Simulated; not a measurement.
# Fe wire along [111], 3 atoms a period: bands by functional and under strain, part 2 of 4

What gap, if any, does the Fe wire along [111], 3 atoms a period have, and how does it change with the functional and under strain?

DFT PBE, plane waves, PAW; relaxation of a wire's period (the session's first sound run).

So far, absolute moment (μB): step 2 (the relaxed wire) 9.52.

## Step 3: The perfect wire

This step: DFT PBE, plane waves, PAW; channels and complex bands of a perfect wire.

At the relaxed period the Bloch states of the perfect wire are found at each energy: those that move forward count the open channels, and those that decay describe how a disturbance dies away inside the wire itself. An energy step of 0.035 eV is under the 0.039 eV that the program asks for its thermal average at 300 K.

input.yaml reads:

```yaml
crystal:
  lattice:
    - [8.801, 0.0, 0.0]
    - [0.0, 9.111, 0.0]
    - [0.0, 0.0, 2.4391342168]
  atoms:
    - { symbol: Fe, position: [0.39153364, 0.381897594, 0.999931312], spin: 2.77 }
    - { symbol: Fe, position: [0.39153364, 0.618067868, 0.333402021], spin: 2.77 }
    - { symbol: Fe, position: [0.603265204, 0.499982731, 0.666666667], spin: 2.77 }
magnetization:
  spin_polarized: true
kpoints:
  mp_grid: { grid: [1, 1, 33] }
  band_path: { path: ["Γ", Z], npoints: 50 }
scf:
  occupations: { method: fermi_dirac, width: 0.05 }
hamiltonian:
  xc: pbe
output:
  transmission:
    e_range: [-2, 2]
    de: 0.035
    kmesh: [1, 1]
    reduced_basis: true
    leads: [[0, 0]]
  dos: { e_range: [-5, 4] }
  write_potential: true
  write_density: true
  volumetric_format: npy
  elf: true
```

Launch:

```console
$ dft run input.yaml --threads 4 --pin off --max-ram 16384MiB --backend cpu --events-out ev --progress --plain --runs-dir out
```

Numbers of over 12 decimals in the logs are rounded to 6 here.

Log:

```text
[...]
Crystal: 3 atoms, lattice volume = 195.584 Å³
Basis set: ecut = 420 eV, 3795 PW (Γ)
Bands: 34, of which v1, the nominal top of the filled ones, is band 24 counted from 1 (23 counted from 0)
Symmetry: 2 space group operations
[...]
k-points: 17 of 33
[...]
Starting moments: Σ|m| = 8.31 μB on 3 of 3 sites
[...]
SCF iter   1: F=—  HF=-13434.749041 eV  |F-HF|=—  |Δ(HF+E_count)|=         —  Δρ=2.89e-2 (↑2.71e-2 ↓2.89e-2)  dr2=8.33e0  dr2_m=9.47e-1  M=8.954 μB ∫|m|=9.013 μB  β_m=0.30  ethr=3.10e-3  ⟨swp⟩=9.3  Hψ=5952  notcnv=0
[...]
SCF iter  11: F=-13436.107411 eV  HF=-13436.107411 eV  |F-HF|=4.65e-8  |Δ(HF+E_count)|=   3.66e-8  Δρ=3.76e-6 (↑1.23e-6 ↓3.76e-6)  dr2=5.95e-8  dr2_m=4.92e-9  M=9.258 μB ∫|m|=9.515 μB  ethr=2.08e-10  ⟨swp⟩=8.1  Hψ=4284  notcnv=0
SCF 1 converged in 11 iterations: F = -13436.107411 eV  dr2 = 5.95e-8
[...]
transmission: 8 of 48 steps passed
transmission: 12 of 48 steps passed
[...]
transmission: 48 of 48 steps passed
WARN: The output density's exchange-correlation potential varies sharply where the density is thin. Do not read a vacuum level from v_tot or v_xc, or from such a field of the output density. On a cell that repeats whose density bears no net charge and no dipole along the vacuum's axis use v_es (v_loc + v_h of the components); under efield.dipole_correction with no amplitude use v_es + v_field, which holds any externa [...]
NSCF: frozen V_eff on 51 k-points
SCF converged after 11 iterations
Magnetization: 9.2584 μB (28.6292 up, 19.3708 down)
Absolute magnetization: 9.5167 μB (∫|ρ↑−ρ↓|, with the PAW one-centre terms)
[...]
Per-site moments (μB) at R_I (Å): [(2.772666, 0.948814), (2.772666, 0.948814), (2.773178, 0.948814)]
Free energy (F): -13436.107411 eV
[...]
Internal energy: -13436.083036 eV  (E = F + TS)
E sigma→0 (E₀):  -13436.095224 eV
Entropy (-TS):   -0.024375 eV (-8.125 meV/atom)
Fermi energy:    0.216894 eV
[...]
--- Band table (eV; the first three rows and the last of 34) ---
  k-point 0 ↑: bands = [... 20 lower, -2.0667, -1.6922, -1.4331, -1.4322, -1.1928, -1.1500, -1.1435, -0.7298, ... 6 higher]
  k-point 1 ↑: bands = [... 20 lower, -2.0323, -1.7157, -1.5410, -1.3777, -1.2378, -1.1897, -0.9989, -0.7625, ... 6 higher]
  k-point 2 ↑: bands = [... 20 lower, -2.0142, -1.7814, -1.6400, -1.4752, -1.1964, -1.1879, -0.8922, -0.7708, ... 6 higher]
  k-point 16 ↓: bands = [... 20 lower, 0.9354, 1.2033, 1.2554, 1.5595, 1.6367, 1.8708, 2.2206, 3.4580, ... 6 higher]
--- Transmission ---
  basis      : 707 plane waves across, 4 finite elements along
  points     : 1, standing for a mesh of 1 x 1
  filling    : by the input's occupations and mesh, since the crystals that have channels conduct as metals do. If one of these is a semiconductor, that mesh has misplaced its level
  energies   : 115 from -2.000000 to 1.990000 eV about the Fermi level, 0.035000 eV apart; the leads are filled to 0.000000 eV, and channels, transmission and decay are at -0.005000 eV
  crystal 0  : Fe3, at the sites [0, 0], period 2.4391 Å: whole cells are its period
    offset         : up to 0.0000 Å between an atom of the period and one for which it stands
    filled         : 0.4 meV under the level at which it is neutral
    channels       : 3.000000e0 up, 5.000000e0 down
    conductance    : 3.7699e14 S/m² at 300 K; may be off by some 0.0 % by where its bands' edges are placed, 0.0 % from the distance to neutral
```

The job ended after 3 min (4 threads of Arm Neoverse V2, shared host; peak memory 1.4 GiB).

This step gave:

| Property | Result |
| --- | --- |
| channels at the energy nearest the Fermi level, spin up | 3 |
| channels at the energy nearest the Fermi level, spin down | 5 |
| conductance of the lead as this run defines it | 3.902 G₀ |
| band gap | 0 eV |

Table of open channels of the lead by energy, zero at the Fermi level:

```
energy (eV)  spin up  spin down
     -2.000        4          3
     -1.895        5          3
     -1.790        5          1
     -1.685        5          1
     -1.615        9          1
     -1.510        6          1
     -1.405        9          3
     -1.300        5          3
     -1.195        5          4
     -1.090        3          4
     -0.985        5          4
     -0.915        5          4
     -0.810        4          4
     -0.705        4          2
     -0.600        3          3
     -0.495        3          3
     -0.390        3          5
     -0.285        3          3
     -0.215        3          3
     -0.110        3          3
     -0.005        3          5
      0.100        3          5
      0.205        3          5
      0.310        3          5
      0.415        3          7
      0.485        3          7
      0.590        3          7
      0.695        3          6
      0.800        4          6
      0.905        4          4
      1.010        4          5
      1.115        4          5
      1.185        4          5
      1.290        4          5
      1.395        4          5
      1.500        4          7
      1.605        5          8
      1.710        5          6
      1.815        5          6
      1.885        6          4
```

Spin up; the slowest values at each energy, most degenerate partners merged, listed up to 1.5 1/Å. The Im kz of the slowest decaying states by energy, zero at the Fermi level:

```
energy (eV)  decay 1 (Å⁻¹)  decay 2 (Å⁻¹)  decay 3 (Å⁻¹)  decay 4 (Å⁻¹)
     -2.000          0.185          0.250          0.280          0.283
     -1.790          0.163          0.168          0.215          0.259
     -1.615         0.0961          0.222          0.850          0.873
     -1.405          0.265          0.591          0.946          0.948
     -1.195          0.150          0.182          0.288          0.798
     -0.985          0.139          0.276          0.527          0.867
     -0.810         0.0685          0.215          0.368          0.728
     -0.600          0.113          0.168          0.289          0.445
     -0.390          0.202          0.252          0.325          0.331
     -0.215          0.213          0.323          0.343          0.351
     -0.005          0.212          0.353          0.365          0.390
      0.205          0.197          0.353          0.369          0.446
      0.415          0.167          0.344          0.366          0.494
      0.590          0.123          0.329          0.358          0.531
      0.800          0.303          0.342          0.571          0.730
      1.010          0.265          0.318          0.608          0.759
      1.185          0.221          0.292          0.636          0.776
      1.395          0.140          0.249          0.668          0.747
      1.605          0.188          0.697          0.718          0.830
      1.815         0.0748          0.688          0.724          0.831
```

Spin down; the slowest values at each energy, most degenerate partners merged, listed up to 1.5 1/Å. The Im kz of the slowest decaying states by energy, zero at the Fermi level:

```
energy (eV)  decay 1 (Å⁻¹)  decay 2 (Å⁻¹)  decay 3 (Å⁻¹)  decay 4 (Å⁻¹)
     -2.000          0.544          0.568          0.643          0.685
     -1.790         0.0941          0.443          0.535          0.558
     -1.615          0.151          0.323          0.401          0.505
     -1.405          0.144          0.320          0.438          0.547
     -1.195          0.261          0.329          0.488          0.548
     -0.985          0.357          0.359          0.387          0.429
     -0.810          0.267          0.325          0.423          0.504
     -0.600         0.0366          0.272          0.511          0.539
     -0.390          0.220          0.517          0.568          0.591
     -0.215          0.158          0.158          0.490          0.593
     -0.005          0.190          0.442          0.582          0.586
      0.205          0.155          0.379          0.521          0.558
      0.415          0.323          0.507          0.523          0.552
      0.590          0.282          0.486          0.499          0.510
      0.800          0.208          0.349          0.371          0.483
      1.010         0.0287          0.109          0.273          0.479
      1.185          0.169          0.179          0.275          0.419
      1.395          0.119          0.137          0.234          0.263
      1.605         0.0204          0.327          0.682          0.737
      1.815         0.0813          0.349          0.378          0.437
```

The electronic bands at the labelled points (eV, zero at the Fermi level):

```
  point  up 27  up 28  up 29  up 30  down 19  down 20  down 21  down 22
      Γ  -1.36  -0.95  -0.94  -0.84    -0.67     0.18     0.19     0.65
halfway  -1.57  -1.10   0.43   0.45    -0.44    -0.41    -0.01     0.33
      Z  -0.65   1.93   1.93   4.14     0.60     0.67     0.67     1.02
```

Spin density in the cb plane at fractional x = 0.392, with atoms of Fe within 0.2 Å of it.

Values in e/Å³, 24 rows by 13 columns, each cell a mean:
```
0.0 0.0 0.0 0.0 0.0 0.0 0.0 0.0 0.0 0.0 0.0 0.0 0.0
0.0 0.0 0.0 0.0 0.0 0.0 0.0 0.0 0.0 0.0 0.0 0.0 0.0
0.0 0.0 0.0 0.0 0.0 0.0 0.0 0.0 0.0 0.0 0.0 0.0 0.0
0.0 0.0 0.0 0.0 0.0 0.0 0.0 0.0 0.0 0.0 0.0 0.0 0.0
0.0 0.0 0.0 0.0 0.0 0.0 0.0 0.0 0.0 0.0 0.0 0.0 0.0
0.0 0.0 0.1 0.1 0.1 0.1 0.0 0.0 0.0 0.0 0.0 0.0 0.0
0.1 0.1 0.2 0.2 0.2 0.2 0.2 0.1 0.1 0.1 0.0 0.0 0.0
0.1 0.3 0.6 1.1 1.4 1.2 0.8 0.4 0.2 0.1 0.1 0.0 0.1
0.1 0.5 1.4 3.3 5.1 4.6 2.5 1.0 0.3 0.1 0.0 0.0 0.1
0.1 0.4 1.3 3.0 4.7 4.4 2.4 0.9 0.3 0.1 0.0 0.0 0.0
0.0 0.1 0.3 0.6 0.9 0.9 0.7 0.3 0.1 0.0 0.0 0.0 0.0
0.0 0.0 0.0 0.0 0.0 0.0 0.0 0.0 0.0 0.0 0.0 0.0 0.0
0.2 0.2 0.1 0.0 0.0 0.0 0.0 0.0 0.0 0.0 0.1 0.2 0.3
2.6 2.0 1.0 0.4 0.1 0.0 0.0 0.0 0.0 0.1 0.4 1.2 2.2
6.2 4.7 2.1 0.7 0.2 0.1 0.0 0.0 0.1 0.2 0.7 2.1 4.7
2.9 2.4 1.3 0.5 0.2 0.1 0.0 0.0 0.1 0.2 0.5 1.2 2.2
0.5 0.5 0.4 0.2 0.1 0.1 0.0 0.0 0.1 0.1 0.2 0.3 0.4
0.1 0.1 0.1 0.1 0.1 0.0 0.0 0.0 0.0 0.0 0.1 0.1 0.1
0.0 0.0 0.0 0.0 0.0 0.0 0.0 0.0 0.0 0.0 0.0 0.0 0.0
0.0 0.0 0.0 0.0 0.0 0.0 0.0 0.0 0.0 0.0 0.0 0.0 0.0
0.0 0.0 0.0 0.0 0.0 0.0 0.0 0.0 0.0 0.0 0.0 0.0 0.0
0.0 0.0 0.0 0.0 0.0 0.0 0.0 0.0 0.0 0.0 0.0 0.0 0.0
0.0 0.0 0.0 0.0 0.0 0.0 0.0 0.0 0.0 0.0 0.0 0.0 0.0
0.0 0.0 0.0 0.0 0.0 0.0 0.0 0.0 0.0 0.0 0.0 0.0 0.0
```
Columns run along c (2.4 Å), rows up along b (9.1 Å). Atoms in or near the plane, at fractional coordinates: Fe at (0.00, 0.38), Fe at (0.33, 0.62).

Electrostatic potential energy in the cb plane at fractional x = 0.392, with atoms of Fe within 0.2 Å of it. With pseudopotentials it is smooth inside the atoms' cores, unlike the true potential.

Values in eV, 24 rows by 13 columns, each cell a mean:
```
  4   4   4   4   4   4   4   4   4   4   4   4   4
  4   4   4   4   4   4   4   4   4   4   4   4   4
  4   4   4   4   4   4   4   4   4   4   4   4   4
  4   4   4   3   3   3   4   4   4   4   4   4   4
  3   3   3   2   2   2   3   3   3   3   3   3   3
  2   1   0   0  -1  -1   0   1   1   2   2   3   2
 -1  -4  -8 -12 -14 -13 -10  -6  -3   0   1   1   0
 -8 -19 -31 -40 -43 -42 -37 -27 -15  -6  -2  -1  -3
-17 -35 -48 -54 -55 -55 -53 -44 -29 -12  -4  -3  -6
-16 -33 -46 -53 -54 -54 -52 -43 -27 -11  -3  -2  -5
 -6 -15 -26 -34 -38 -38 -32 -22 -11  -4  -1   0  -2
 -3  -4  -6  -8  -9  -8  -6  -3  -1   0   0  -1  -2
-23 -21 -16  -9  -4  -1   0   0  -1  -3  -8 -15 -21
-50 -49 -42 -30 -15  -5  -2  -2  -5 -15 -31 -43 -49
-55 -55 -52 -41 -25  -9  -3  -3  -9 -25 -41 -52 -55
-52 -51 -45 -33 -18  -6  -2  -2  -6 -18 -33 -45 -51
-28 -26 -20 -12  -5  -2   0   0  -2  -5 -12 -20 -26
 -5  -4  -3  -1   0   1   2   2   1   0  -1  -3  -4
  1   1   2   2   2   3   3   3   3   3   2   2   1
  3   3   3   3   3   4   4   4   4   3   3   3   3
  4   4   4   4   4   4   4   4   4   4   4   4   4
  4   4   4   4   4   4   4   4   4   4   4   4   4
  4   4   4   4   4   4   4   4   4   4   4   4   4
  4   4   4   4   4   4   4   4   4   4   4   4   4
```
Columns run along c (2.4 Å; values clipped at the 3rd and 97th percentile), rows up along b (9.1 Å). Atoms in or near the plane, at fractional coordinates: Fe at (0.00, 0.38), Fe at (0.33, 0.62).

ELF in the cb plane at fractional x = 0.392, with atoms of Fe within 0.2 Å of it. It is the smooth field of the valence electrons, not physical close to the nuclei.

Ten even steps from '0' (0.00) to '9' (0.86), each cell a mean:
```
0000000000000
0000000000000
1111111111111
2111112222222
2222222233333
2211122223443
2112222222343
2235665322332
2468997532232
2368987532232
2234543212343
3322222223333
3322234432122
7653223322356
9975322223579
8764223322467
4322123322234
1111234432222
2222234433222
2222223332222
1111111111111
0000000000000
0000000000000
0000000000000
```
Columns run along c (2.4 Å), rows up along b (9.1 Å). Atoms in or near the plane, at fractional coordinates: Fe at (0.00, 0.38), Fe at (0.33, 0.62).

By hand: the program gives 3.7699 × 10^14 S/m² over the cell's cross-section of 80.19 Å² = 8.019 × 10^-19 m², so one cell conducts 3.023 × 10^-4 S. Divided by G0 = 2e²/h = 7.748 × 10^-5 S this is 3.90 G0, a resistance of 3.31 kΩ.

At the computed energy nearest the Fermi level there are 3 spin-up and 5 spin-down channels, and the thermal average gives 3.90 G₀.

## Step 4: Another level of theory, level LDA, cutoff 420 eV

This step: DFT LDA, plane waves, PAW; bands of a perfect wire at the PBE geometry.

The atoms stay at the PBE geometry and the functional changes. At fixed atoms LDA and the gradient-corrected functionals usually give like bands; this run checks that. Against the first PBE run of this kind, the mesh along the wire has 25 points against 33.

input.yaml, the sections that differ from step 3:

```yaml
kpoints:
  mp_grid: { grid: [1, 1, 25] }
  band_path: { path: ["Γ", Z], npoints: 50 }
hamiltonian:
  xc: lda
# crystal, magnetization, scf: as in step 3
# output: removed
```

Log:

```text
[...]
Crystal: 3 atoms, lattice volume = 195.584 Å³
Basis set: ecut = 420 eV, 3795 PW (Γ)
Bands: 34, of which v1, the nominal top of the filled ones, is band 24 counted from 1 (23 counted from 0)
Symmetry: 2 space group operations
[...]
k-points: 13 of 25
[...]
Starting moments: Σ|m| = 8.31 μB on 3 of 3 sites
[...]
SCF iter   1: F=—  HF=-13251.897786 eV  |F-HF|=—  |Δ(HF+E_count)|=         —  Δρ=2.92e-2 (↑2.20e-2 ↓2.92e-2)  dr2=8.53e0  dr2_m=7.38e-1  M=8.807 μB ∫|m|=8.846 μB  β_m=0.30  ethr=3.10e-3  ⟨swp⟩=9.0  Hψ=4576  notcnv=0
[...]
SCF iter  12: F=-13253.007775 eV  HF=-13253.007775 eV  |F-HF|=1.83e-8  |Δ(HF+E_count)|=   3.24e-9  Δρ=2.08e-6 (↑4.23e-7 ↓2.08e-6)  dr2=1.93e-8  dr2_m=1.43e-9  M=9.028 μB ∫|m|=9.161 μB  ethr=1.07e-10  ⟨swp⟩=8.1  Hψ=2896  notcnv=0
SCF 1 converged in 12 iterations: F = -13253.007775 eV  dr2 = 1.93e-8
[...]
SCF converged after 12 iterations
Magnetization: 9.0278 μB (28.5139 up, 19.4861 down)
Absolute magnetization: 9.1616 μB (∫|ρ↑−ρ↓|, with the PAW one-centre terms)
[...]
Per-site moments (μB) at R_I (Å): [(2.702076, 0.948814), (2.702076, 0.948814), (2.703104, 0.948814)]
Free energy (F): -13253.007775 eV
[...]
Internal energy: -13252.980987 eV  (E = F + TS)
E sigma→0 (E₀):  -13252.994381 eV
Entropy (-TS):   -0.026788 eV (-8.929 meV/atom)
Fermi energy:    -0.168282 eV
[...]
--- Band table (eV; the first three rows and the last of 26) ---
  k-point 0 ↑: bands = [... 20 lower, -2.2312, -1.8477, -1.5932, -1.5917, -1.3913, -1.3387, -1.3334, -0.9394, ... 6 higher]
  k-point 1 ↑: bands = [... 20 lower, -2.1966, -1.8904, -1.7408, -1.5622, -1.4100, -1.3822, -1.1415, -0.9831, ... 6 higher]
  k-point 2 ↑: bands = [... 20 lower, -2.2019, -2.0024, -1.8613, -1.7131, -1.3793, -1.3515, -1.1279, -0.9982, ... 6 higher]
  k-point 12 ↓: bands = [... 20 lower, 0.4612, 0.7345, 0.8073, 1.2035, 1.2937, 1.3603, 1.8540, 3.0769, ... 6 higher]
```

Elapsed: 13 s, on 4 threads; peak memory 0.62 GiB; 47 s of CPU time.

Numbers from this step:

```yaml
energy_at_zero_smearing: -13252.9944 eV
total_moment: 9.028 μB
absolute_moment: 9.162 μB
```

Electronic bands along the path, in eV, zero at the Fermi level:

```
  point  up 27  up 28  up 29  up 30  down 19  down 20  down 21  down 22
      Γ  -1.17  -0.77  -0.77  -0.64    -0.62     0.19     0.19     0.53
halfway  -1.37  -0.92   0.61   0.62    -0.44    -0.36    -0.06     0.21
      Z  -0.49   2.03   2.03   4.25     0.47     0.57     0.57     0.95
```

Site moment by atom:

```
atom  site moment (μB)
 Fe1              2.70
 Fe2              2.70
 Fe3              2.70
```

Bands cross the Fermi level, as under PBE at the relaxed period, with an absolute moment of 9.16 μB a cell.

## Step 5: Another level of theory, level PBEsol, cutoff 420 eV

This step: DFT PBEsol, plane waves, PAW; bands of a perfect wire at the PBE geometry.

The atoms stay at the PBE geometry and the functional changes. At fixed atoms LDA and the gradient-corrected functionals usually give like bands; this run checks that. Against the first PBE run of this kind, the mesh along the wire has 25 points against 33.

input.yaml: that of step 4 with these lines changed.

```diff
@@ -17,2 +17,2 @@
 hamiltonian:
-  xc: lda
+  xc: pbesol
```

Log:

```text
[...]
Crystal: 3 atoms, lattice volume = 195.584 Å³
Basis set: ecut = 420 eV, 3795 PW (Γ)
Bands: 34, of which v1, the nominal top of the filled ones, is band 24 counted from 1 (23 counted from 0)
Symmetry: 2 space group operations
[...]
k-points: 13 of 25
[...]
Starting moments: Σ|m| = 8.31 μB on 3 of 3 sites
[...]
k-point 0 ↑: bands = [... 20 lower, -2.1452, -1.7707, -1.5133, -1.5120, -1.2725, -1.2437, -1.2376, -0.8176, ... 6 higher]
  k-point 1 ↑: bands = [... 20 lower, -2.1040, -1.8115, -1.6575, -1.4773, -1.3228, -1.2672, -1.0417, -0.8653, ... 6 higher]
  k-point 2 ↑: bands = [... 20 lower, -2.0996, -1.9205, -1.7749, -1.6299, -1.2738, -1.2633, -1.0050, -0.8869, ... 6 higher]
  k-point 12 ↓: bands = [... 20 lower, 0.8307, 1.1045, 1.1710, 1.4915, 1.5896, 1.7532, 2.1674, 3.3326, ... 6 higher]
[key lines of the parts left out:]
SCF converged after 12 iterations
Magnetization: 9.3347 μB (28.6674 up, 19.3326 down)
Free energy (F): -13340.362288 eV
Fermi energy:    0.117797 eV
```

Elapsed: 12 s, on 4 threads; peak memory 0.62 GiB.

Electronic bands along the path, in eV, zero at the Fermi level:

```
  point  up 27  up 28  up 29  up 30  down 19  down 20  down 21  down 22
      Γ  -1.36  -0.94  -0.93  -0.82    -0.63     0.21     0.22     0.69
halfway  -1.56  -1.09   0.43   0.44    -0.41    -0.40     0.00     0.32
      Z  -0.64   1.89   1.89   4.10     0.59     0.65     0.65     1.03
```

Bands cross the Fermi level, as under PBE at the relaxed period, with an absolute moment of 9.55 μB a cell.

For the absolute moment, step 4 gave 9.16 μB; this run, with PBEsol PBE, gives 9.55 μB (+4 %).

[end of part 2 of 4]

[Logs are printed without paths, hosts, clocks, repeated set-up lines and the standing remarks that a program may print on its own settings, such as how far it seeks lower states.]

[Hosts, paths, dates, database ids (printed as entryN), source tags and the programs' standing remarks are cut or masked in the printed files.]
